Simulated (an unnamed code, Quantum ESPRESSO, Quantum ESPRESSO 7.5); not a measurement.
## From contact to tunnelling: vacuum gaps between two Cu(111) faces

How fast does transmission decay with width? The series: vacuum gaps between two Cu(111) faces.

Program: Quantum ESPRESSO 7.5. Level of theory: plane-wave DFT, PBE, GBRV ultrasoft pseudopotentials (cross-check by the unnamed code with PAW datasets). Results are calculated unless marked as measured.

**1. The starting structure**

The cell holds 12 atoms: 12 Cu. Its edges and angles: a = 2.574 Å, b = 2.574 Å, c = 27.117 Å, α = 90.0°, β = 90.0°, γ = 60.0°. It derives from Cu. Regions: left lead, 6 atoms (6 Cu); right lead, 6 atoms (6 Cu). The structure is stacked along c, and the current runs across the ab planes.

**2. Self-consistent run, 4 Å**

One periodic cell holds a stretch of lead, the junction and more lead; the atoms stay as built.

j0.scf.in

```
&control
  prefix = 'j0.scf'
  outdir = './out'
  pseudo_dir = './pseudo'
  calculation = 'scf'
  tprnfor = .true.
/
&system
  ibrav = 0
  nat = 12
  ntyp = 1
  ecutwfc = 40
  ecutrho = 200
  occupations = 'smearing'
  smearing = 'mv'
  degauss = 0.01
/
&electrons
  conv_thr = 1e-07
  mixing_beta = 0.25
  electron_maxstep = 120
  mixing_mode = 'local-TF'
/
ATOMIC_SPECIES
  Cu  63.5460  cu_pbe_v1.2.uspp.F.UPF
CELL_PARAMETERS angstrom
  2.57386868351903 0.00000000000000 0.00000000000000
  1.28693434175952 2.22903566593269 0.00000000000000
  0.00000000000000 0.00000000000000 27.11710477835262
ATOMIC_POSITIONS crystal
  Cu  0.000000000000 0.000000000000 0.000000000000
  Cu  0.333333333000 0.333333333000 0.077499238839
  Cu  0.666666667000 0.666666667000 0.154998477679
  Cu  0.000000000000 0.000000000000 0.232497716518
  Cu  0.333333333000 0.333333333000 0.309996955358
  Cu  0.666666667000 0.666666667000 0.387496194197
  Cu  0.000000000000 0.000000000000 0.535004566964
  Cu  0.333333333000 0.333333333000 0.612503805803
  Cu  0.666666667000 0.666666667000 0.690003044642
  Cu  0.000000000000 0.000000000000 0.767502283482
  Cu  0.333333333000 0.333333333000 0.845001522321
  Cu  0.666666667000 0.666666667000 0.922500761161
K_POINTS automatic
  11 11 1 0 0 0
```

Launch:

```bash
$ OMP_NUM_THREADS=1 mpirun -n 4 pw.x -nk 4 -in j0.scf.in > j0.scf.out
```

The log of the run:

```text
Program PWSCF v.7.5 starts
[citation notice left out]

     Parallel version (MPI & OpenMP), running on       4 processor cores
     Number of MPI processes:                 4
     Threads/MPI process:                     1

     MPI processes distributed on     1 nodes
[...]
Current dimensions of program PWSCF are:
     Max number of different atomic species (ntypx) = 10
     Max number of k-points (npk) =  40000
     Max angular momentum in pseudopotentials (lmaxx) =  4
     Message from routine setup:
     using ibrav=0 with symmetry is DISCOURAGED, use correct ibrav instead

     K-points division:     npool     =       4
     Subspace diagonalization in iterative solution of the eigenvalue problem:
     a serial algorithm will be used

     G-vector sticks info
     --------------------
     sticks:   dense  smooth     PW     G-vecs:    dense   smooth      PW
     Sum         313     253     85                49779    35775    6863

     Using Slab Decomposition

     bravais-lattice index     =            0
     lattice parameter (alat)  =       4.8639  a.u.
     unit-cell volume          =    1049.8889 (a.u.)^3
     number of atoms/cell      =           12
     number of atomic types    =            1
     number of electrons       =       228.00
     number of Kohn-Sham states=          137
     kinetic-energy cutoff     =      40.0000  Ry
     charge density cutoff     =     200.0000  Ry
     scf convergence threshold =      1.0E-07
     mixing beta               =       0.2500
     number of iterations used =            8  local-TF  mixing
     Exchange-correlation= SLA  PW   PBE  PBE
                           (   1   4   3   4   0   0   0)

     celldm(1)=   4.863907  celldm(2)=   0.000000  celldm(3)=   0.000000
     celldm(4)=   0.000000  celldm(5)=   0.000000  celldm(6)=   0.000000

     crystal axes: (cart. coord. in units of alat)
               a(1) = (   1.000000   0.000000   0.000000 )
               a(2) = (   0.500000   0.866025   0.000000 )
               a(3) = (   0.000000   0.000000  10.535543 )

     reciprocal axes: (cart. coord. in units 2 pi/alat)
               b(1) = (  1.000000 -0.577350  0.000000 )
               b(2) = (  0.000000  1.154701  0.000000 )
               b(3) = (  0.000000  0.000000  0.094917 )

     PseudoPot. # 1 for Cu read from file:
     ./pseudo/cu_pbe_v1.2.uspp.F.UPF
     Pseudo is Ultrasoft + core correction, Zval = 19.0
     Generated by new atomic code, or converted to UPF format
     Using radial grid of  867 points,  6 beta functions with:
                l(1) =   0
                l(2) =   0
                l(3) =   1
                l(4) =   1
                l(5) =   2
                l(6) =   2
     Q(r) pseudized with  8 coefficients,  rinner =    1.150   1.150   1.150
                                                       1.150   1.150

     atomic species   valence    mass     pseudopotential
     Cu               19.00    63.54600     Cu( 1.00)

      6 Sym. Ops. (no inversion) found

   Cartesian axes

     site n.     atom                  positions (alat units)
         1        Cu     tau(   1) = (   0.0000000   0.0000000   0.0000000  )
         2        Cu     tau(   2) = (   0.5000000   0.2886751   0.8164966  )
         3        Cu     tau(   3) = (   1.0000000   0.5773503   1.6329932  )
         4        Cu     tau(   4) = (   0.0000000   0.0000000   2.4494897  )
         5        Cu     tau(   5) = (   0.5000000   0.2886751   3.2659863  )
         6        Cu     tau(   6) = (   1.0000000   0.5773503   4.0824829  )
         7        Cu     tau(   7) = (   0.0000000   0.0000000   5.6365637  )
         8        Cu     tau(   8) = (   0.5000000   0.2886751   6.4530603  )
         9        Cu     tau(   9) = (   1.0000000   0.5773503   7.2695569  )
        10        Cu     tau(  10) = (   0.0000000   0.0000000   8.0860535  )
        11        Cu     tau(  11) = (   0.5000000   0.2886751   8.9025501  )
        12        Cu     tau(  12) = (   1.0000000   0.5773503   9.7190466  )

     number of k points=    16  Marzari-Vanderbilt smearing, width (Ry)=  0.0100
                       cart. coord. in units 2pi/alat
        k(    1) = (   0.0000000   0.0000000   0.0000000), wk =   0.0165289
        k(    2) = (   0.0000000   0.1049728   0.0000000), wk =   0.0991736
        k(    3) = (   0.0000000   0.2099456   0.0000000), wk =   0.0991736
        k(    4) = (   0.0000000   0.3149183   0.0000000), wk =   0.0991736
        k(    5) = (   0.0000000   0.4198911   0.0000000), wk =   0.0991736
        k(    6) = (   0.0000000   0.5248639   0.0000000), wk =   0.0991736
        k(    7) = (   0.0909091   0.1574592   0.0000000), wk =   0.0991736
        k(    8) = (   0.0909091   0.2624319   0.0000000), wk =   0.1983471
        k(    9) = (   0.0909091   0.3674047   0.0000000), wk =   0.1983471
        k(   10) = (   0.0909091   0.4723775   0.0000000), wk =   0.1983471
[...]
k(   16) = (   0.2727273  -0.5773503   0.0000000), wk =   0.0991736

     Dense  grid:    49779 G-vectors     FFT dimensions: (  24,  24, 240)

     Smooth grid:    35775 G-vectors     FFT dimensions: (  20,  20, 216)

     Estimated max dynamical RAM per process >     153.02 MB

     Estimated total dynamical RAM >     575.63 MB

     Check: negative core charge=   -0.000001

     Initial potential from superposition of free atoms

     starting charge     216.0000, renormalised to     228.0000
     Starting wfcs are  156 randomized atomic wfcs

     total cpu time spent up to now is        2.1 secs

     per-process dynamical memory:    89.8 Mb

     Self-consistent Calculation

     iteration #  1     ecut=    40.00 Ry     beta= 0.25
     Davidson diagonalization with overlap
     ethr =  1.00E-02,  avg # of iterations =  3.3

     total cpu time spent up to now is        9.9 secs

     total energy              =   -4844.27666548 Ry
     estimated scf accuracy    <      69.99714469 Ry

     iteration #  2     ecut=    40.00 Ry     beta= 0.25
[...]
total energy              =   -4842.36985008 Ry
     estimated scf accuracy    <      14.61182179 Ry

     iteration #  3     ecut=    40.00 Ry     beta= 0.25
[...]
total energy              =   -4845.27697004 Ry
     estimated scf accuracy    <       0.11507186 Ry

     iteration #  4     ecut=    40.00 Ry     beta= 0.25
[...]
total energy              =   -4845.27895386 Ry
[...]
11.4365  11.4459  11.4565  11.4644  11.4717  11.4925  11.5118  11.5178
    11.5375  11.6245  11.6622  11.7131  11.7667  11.7679  11.8456  11.9552
    11.9603  12.0177  12.0266  12.0813  12.0945  12.1401  12.1458  12.1808
    12.1915  12.2250  12.2556  12.3351  12.3398  12.4408  12.5019  12.5426
    12.5737  12.6282  12.7113  12.7138  12.7744  13.2098  13.4459  14.1821
    15.1693  18.5545  19.2230  21.3221  21.7067  24.7407  24.7699  28.2950
    28.5069  31.8500  32.0039  32.0992  32.2681  32.4502  32.6574  33.1252
    33.5934

          k = 0.0000 0.2099 0.0000 (  4465 PWs)   bands (ev):

   -98.2664 -98.2664 -98.2633 -98.2622 -98.2587 -98.2562 -98.2551 -98.2532
   -98.2171 -98.2171 -97.9119 -97.9119 -55.6856 -55.6806 -55.6725 -55.6619
   -55.6538 -55.6495 -55.6448 -55.6415 -55.6371 -55.6352 -55.6301 -55.6300
   -55.6289 -55.6286 -55.6255 -55.6251 -55.6239 -55.6192 -55.6177 -55.6134
   -55.6117 -55.6110 -55.6088 -55.6042 -55.5981 -55.5979 -55.5901 -55.5900
   -55.5759 -55.5759 -55.3122 -55.3122 -55.2958 -55.2958 -55.2630 -55.2630
     6.0512   6.2207   6.4944   6.8835   7.3219   7.8771   8.3855   8.9782
     9.3663   9.6889   9.7932   9.8426  10.6604  10.7300  10.8123  10.8451
    10.8707  10.9239  10.9349  11.0070  11.0347  11.0785  11.0968  11.1764
    11.2319  11.2892  11.3266  11.3852  11.4414  11.4491  11.4587  11.4601
    11.4771  11.5090  11.5406  11.5889  11.5957  11.6199  11.6224  11.6613
    11.6841  11.6843  11.7115  11.7638  11.7668  11.7845  11.8248  11.8811
    11.8932  11.9442  11.9682  12.0205  12.0434  12.1155  12.1656  12.1811
    12.2357  12.2879  12.2904  12.3560  12.3947  12.4492  12.5511  12.6411
    12.7124  12.7145  12.7221  12.9654  13.3422  14.0722  14.4578  15.5815
    16.1252  18.9820  19.6700  21.9166  22.2799  25.3373  25.3885  27.5504
    27.7062  27.9104  28.3295  28.7720  28.9377  29.1848  29.4337  29.9501
    30.8276

          k = 0.0000 0.3149 0.0000 (  4470 PWs)   bands (ev):

   -98.2637 -98.2637 -98.2602 -98.2595 -98.2562 -98.2543 -98.2535 -98.2517
   -98.2148 -98.2148 -97.9096 -97.9096 -55.6803 -55.6776 -55.6749 -55.6719
   -55.6676 -55.6674 -55.6639 -55.6596 -55.6539 -55.6518 -55.6454 -55.6367
   -55.6360 -55.6359 -55.6317 -55.6298 -55.6296 -55.6232 -55.6227 -55.6183
   -55.6163 -55.6149 -55.6132 -55.6120 -55.6112 -55.6076 -55.5962 -55.5961
   -55.5812 -55.5812 -55.3332 -55.3332 -55.3011 -55.3011 -55.2608 -55.2608
     7.2346   7.3843   7.6252   7.9581   8.3269   8.7651   9.1550   9.5529
     9.8470  10.0517  10.2067  10.2292  10.3406  10.3932  10.4696  10.5647
    10.6736  10.7869  10.8473  10.8815  10.9302  10.9974  11.0029  11.0468
    11.1149  11.2488  11.3291  11.3977  11.4314  11.4493  11.4540  11.4937
    11.5029  11.5559  11.5885  11.6189  11.6552  11.6797  11.6929  11.7948
    11.8134  11.8677  11.9252  11.9848  12.0391  12.0438  12.0798  12.0898
    12.1172  12.1272  12.1277  12.1671  12.2273  12.2387  12.2869  12.3378
    12.3761  12.4227  12.4359  12.4669  12.4838  12.5607  12.6027  12.6528
    12.7245  12.7335  13.0598  13.5144  14.0869  15.0485  15.6311  17.2061
    17.3340  19.8364  20.4771  22.6772  23.0828  23.5496  23.9943  24.0818
    24.4536  24.8405  25.4802  25.9759  26.2824  26.6375  26.9411  27.5073
    28.6716

          k = 0.0000 0.4199 0.0000 (  4496 PWs)   bands (ev):

   -98.2612 -98.2611 -98.2572 -98.2568 -98.2539 -98.2526 -98.2521 -98.2506
   -98.2127 -98.2127 -97.9075 -97.9074 -55.6927 -55.6921 -55.6876 -55.6866
   -55.6827 -55.6814 -55.6775 -55.6728 -55.6601 -55.6550 -55.6478 -55.6415
   -55.6414 -55.6406 -55.6372 -55.6350 -55.6349 -55.6292 -55.6281 -55.6248
   -55.6229 -55.6217 -55.6206 -55.6172 -55.6169 -55.6118 -55.5978 -55.5977
   -55.5860 -55.5860 -55.3524 -55.3524 -55.3060 -55.3060 -55.2589 -55.2588
     8.5487   8.6461   8.8002   8.9843   9.1703   9.3530   9.5211   9.6924
     9.8780  10.0572  10.0957  10.1399  10.1989  10.2316  10.2821  10.3509
    10.4800  10.6128  10.7537  10.9136  11.0632  11.1545  11.2125  11.2681
    11.2976  11.3303  11.3498  11.3562  11.3966  11.4161  11.4526  11.5136
    11.5292  11.6106  11.6398  11.7850  11.8397  11.9386  12.0214  12.0890
    12.1571  12.2250  12.2994  12.3306  12.4078  12.4255  12.4376  12.4423
    12.4678  12.4721  12.5034  12.5070  12.5360  12.5447  12.5544  12.5563
    12.5846  12.6549  12.6655  12.7016  12.7033  12.7250  12.7433  12.8004
    12.8016  13.0252  13.6568  14.3649  15.1429  16.1723  16.9898  18.2392
    19.1175  19.6240  19.8988  20.2749  20.8522  21.3422  21.6718  22.2028
    22.4647  22.7872  23.3879  23.9739  24.4193  25.0264  25.2011  25.7648
    26.9490

          k = 0.0000 0.5249 0.0000 (  4492 PWs)   bands (ev):

   -98.2597 -98.2597 -98.2553 -98.2551 -98.2524 -98.2516 -98.2514 -98.2501
   -98.2114 -98.2114 -97.9062 -97.9062 -55.7038 -55.7033 -55.6984 -55.6951
   -55.6937 -55.6911 -55.6880 -55.6856 -55.6558 -55.6555 -55.6450 -55.6447
   -55.6446 -55.6404 -55.6401 -55.6380 -55.6369 -55.6342 -55.6311 -55.6295
   -55.6256 -55.6254 -55.6231 -55.6198 -55.6197 -55.6146 -55.5986 -55.5985
   -55.5889 -55.5889 -55.3637 -55.3637 -55.3090 -55.3089 -55.2577 -55.2577
     9.2281   9.3145   9.4507   9.4782   9.5300   9.5943   9.6151   9.6876
     9.8004   9.9394   9.9611  10.0105  10.0833  10.1295  10.1702  10.2420
    10.3732  10.5257  10.7054  10.9118  11.0825  11.1950  11.2497  11.2698
    11.2917  11.3098  11.3530  11.3563  11.4616  11.5083  11.5459  11.5996
    11.7600  11.8034  11.8638  11.9349  12.0944  12.1125  12.2075  12.2894
    12.4113  12.4428  12.5617  12.5768  12.6268  12.6310  12.6350  12.6350
    12.6429  12.6485  12.6611  12.6806  12.6992  12.7124  12.7354  12.7519
    12.7648  12.7852  12.9820  12.9820  13.1199  13.4647  13.8153  14.0794
    14.2613  14.4623  14.7963  15.3724  15.7757  16.2894  16.4650  16.6321
    18.0988  18.3222  18.5885  19.1740  19.4209  20.0937  20.6718  21.2808
    21.4975  22.0464  22.2092  22.8579  23.5398  24.0652  24.4017  24.8440
    25.8777

[...]
the Fermi energy is    14.2410 ev

!    total energy              =   -4845.32594509 Ry
     estimated scf accuracy    <       0.00000010 Ry
     smearing contrib. (-TS)   =       0.00001263 Ry
     internal energy E=F+TS    =   -4845.32595772 Ry

     The total energy is F=E-TS. E is the sum of the following terms:
     one-electron contribution =   -4691.25438746 Ry
     hartree contribution      =    2468.87028813 Ry
     xc contribution           =    -465.57146750 Ry
     ewald contribution        =   -2157.37039088 Ry

     convergence has been achieved in  13 iterations

     Forces acting on atoms (cartesian axes, Ry/au):

     atom    1 type  1   force =     0.00000000    0.00000000    0.00115942
     atom    2 type  1   force =     0.00000000    0.00000000   -0.00122776
     atom    3 type  1   force =     0.00000000    0.00000000   -0.00002703
     atom    4 type  1   force =     0.00000000    0.00000000    0.00081462
     atom    5 type  1   force =     0.00000000    0.00000000    0.00279709
     atom    6 type  1   force =     0.00000000    0.00000000    0.00128899
     atom    7 type  1   force =     0.00000000    0.00000000   -0.00131378
     atom    8 type  1   force =     0.00000000    0.00000000   -0.00280492
     atom    9 type  1   force =     0.00000000    0.00000000   -0.00082608
     atom   10 type  1   force =     0.00000000    0.00000000    0.00002250
     atom   11 type  1   force =     0.00000000    0.00000000    0.00124438
     atom   12 type  1   force =     0.00000000    0.00000000   -0.00112745

     Total force =     0.005109     Total SCF correction =     0.001756
     SCF correction compared to forces is large: reduce conv_thr to get better values

[...]
=------------------------------------------------------------------------------=
   JOB DONE.
=------------------------------------------------------------------------------=
```

Run time: 84 s. Hardware: 4 MPI ranks of Arm Neoverse V2, shared host; peak memory 0.74 GiB; 5.6 min of CPU time.

Numbers from this step:

| Property | Result |
| --- | --- |
| free energy | -65924.0179 eV |
| Fermi energy | 14.24 eV |

The run needed 13 iterations to bring the estimated error under 1e-07 Ry; the largest force on any atom, held or free, is 0.07 eV/Å.

[end of part 1 of 4]

[Logs are printed without paths, hosts, clocks, repeated set-up lines and the standing remarks that a program may print on its own settings, such as how far it seeks lower states.]

[Hosts, paths, dates, database ids (printed as entryN), source tags and the programs' standing remarks are cut or masked in the printed files.]

[Maps of the electrostatic potential energy from the unnamed code leave out the sawtooth potential of an applied field or a dipole correction, so their vacuum need not be flat; planar profiles and work functions include it.]
